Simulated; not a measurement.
Zr2CO2 (MXene monolayer), computed twice by G0W0.

The cell holds 5 atoms: 1 C, 2 Zr and 2 O. Its edges and angles: a = 3.292 Å, b = 3.292 Å, c = 32.500 Å, α = 90.0°, β = 90.0°, γ = 120.0°. Vacuum lies along c.

```xyz
5
Lattice="3.2918 0.0000 0.0000 -1.6459 2.8507 0.0000 0.0000 0.0000 32.5000" Properties=species:S:1:pos:R:3
C     0.0000    0.0000   16.2500
Zr    0.0000    1.9005   17.6446
Zr    1.6459    0.9502   14.8554
O     1.6459    0.9502   18.5685
O     0.0000    1.9005   13.9315
```

The structure was relaxed with PBE-D3(BJ). The runs that relaxed it are not among those shown.

The first (start PBE, 6×6×1 mesh, 244 empty bands, screening to 50 eV, PAW set soft_1 files; 4 threads of Arm Neoverse V1, shared host) gave, on its mesh: starting gap 0.94 eV, G0W0 gap 1.66 eV, mean of 1 + 4πα/V (set by the cell height) 2.92, 43 s.

The second gave: starting gap 0.94 eV, G0W0 gap 1.61 eV, mean of 1 + 4πα/V (set by the cell height) 2.92, 17 s.

**Question.** What was changed in the input? Choose among start, files, mesh, bands and cutoff, frequency model or another key.

Changed: empty bands from 244 to 102 and screening cutoff (eV) from 50.0 to 28. The starting gap stayed, which rules out the functional and points to the GW step. Other changes could give like numbers; this is the one that was made.

Limits: not at the basis limit; coarse mesh for a sheet; no spin-orbit coupling.

[Paths, hosts, dates, memory and timing lines, banners, echoed tables and standing remarks are left out of the program output.]

[Logs are printed without paths, hosts, clocks, repeated set-up lines and the standing remarks that a program may print on its own settings, such as how far it seeks lower states.]

[Runs of the session that timed out or met a known fault of the program may be left out.]

[Cells called generated may have been cut or substituted from an entry of the Crystallography Open Database or the Materials Project.]

[Hosts, paths, dates, database ids (printed as entryN), source tags and the programs' standing remarks are cut or masked in the printed files.]
